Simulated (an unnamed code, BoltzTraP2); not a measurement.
## Strain and the band edges of GePbSe2 (invented, alpha-NaFeO2 type): cost of one run

unnamed code; DFT PBE, scalar-relativistic, plane waves, PAW. The cell holds 4 atoms.

Contents of input.yaml:

```yaml
crystal:
  lattice:
    - [2.1049072343, 1.2092226451, 6.9119476294]
    - [-2.1049072343, 1.2092226451, 6.9119476294]
    - [0.0, -2.4184452902, 6.9119476294]
  atoms:
    - { symbol: Ge, position: [1.0, 0.0, 0.0] }
    - { symbol: Pb, position: [0.5, 0.5, 0.5] }
    - { symbol: Se, position: [0.2587681866, 0.2587681866, 0.2587681866] }
    - { symbol: Se, position: [0.7412318134, 0.7412318134, 0.7412318134] }
kpoints:
  mp_grid: { grid: [9, 9, 9] }
hamiltonian:
  xc: pbe
scf:
  occupations: { method: gaussian, width: 0.01 }
  n_extra_bands: 7
output:
  forces: true
  stress: true
  eigenvalues: true
  eigenstates:
    kpoints:
      - [0.0, 0.5, 0.5]
      - [0.5, 0.0, 0.5]
      - [0.5, 0.5, 0.0]
      - [0.0, 0.0, 0.0]
      - [-0.27315924, -0.27315924, -0.398860457]
      - [-0.27315924, -0.398860457, -0.27315924]
      - [-0.398860457, -0.27315924, -0.27315924]
      - [0.0, 0.5, 0.5]
      - [0.5, 0.0, 0.5]
      - [0.5, 0.5, 0.0]
  write_potential: true
  volumetric_format: npy
relax:
  adjacent_minimum: "off"
  f_tol: 0.002
  max_steps: 30
```

Launch:

```bash
$ dft run input.yaml --threads 2 --pin off --max-ram 5120MiB --backend cpu --events-out ev --progress --plain --runs-dir out
```

The cutoff in use is 420 eV. For reference, a run of the same kind (4 atoms, 85 k-points, 37 bands and 1,985 plane waves; 15 SCF cycles) took 24 s and 0.64 GiB on the same hardware.

**Question.** How long does this run take on 2 threads of Intel Xeon Platinum 8488C (Sapphire Rapids), shared host, and how much memory does it need?

A cutoff of 420 eV is a sphere of radius 10.5 Å⁻¹, so a cell of 106 Å³ holds about V·G³/6π² = 2,063 plane waves. At two electrons a band, the 60 electrons need 30 bands, and 7 more are carried. Symmetry cuts the 9×9×9 mesh from 729 to 205 points. The run has 205 k-points, 37 bands and 2,041 plane waves. Taking the work of a cycle as k-points × spins × bands × plane waves, that is 2.5 times the reference, or 59 s at the reference's 15 cycles. The run needed 14 SCF cycles over 3 ionic steps, which makes it about 55 s. One copy of the wavefunctions takes 0.23 GiB at 16 bytes a coefficient, against 0.093 GiB in the reference; grids, projectors and work arrays come on top. Measured: about 53 s, with a peak of 0.88 GiB. The estimate holds within 25 %.

[Launcher and loader lines and one remark on files are left out of these logs.]

[Logs are printed without paths, hosts, clocks, repeated set-up lines and the standing remarks that a program may print on its own settings, such as how far it seeks lower states.]

[Hosts, paths, dates, database ids (printed as entryN), source tags and the programs' standing remarks are cut or masked in the printed files.]
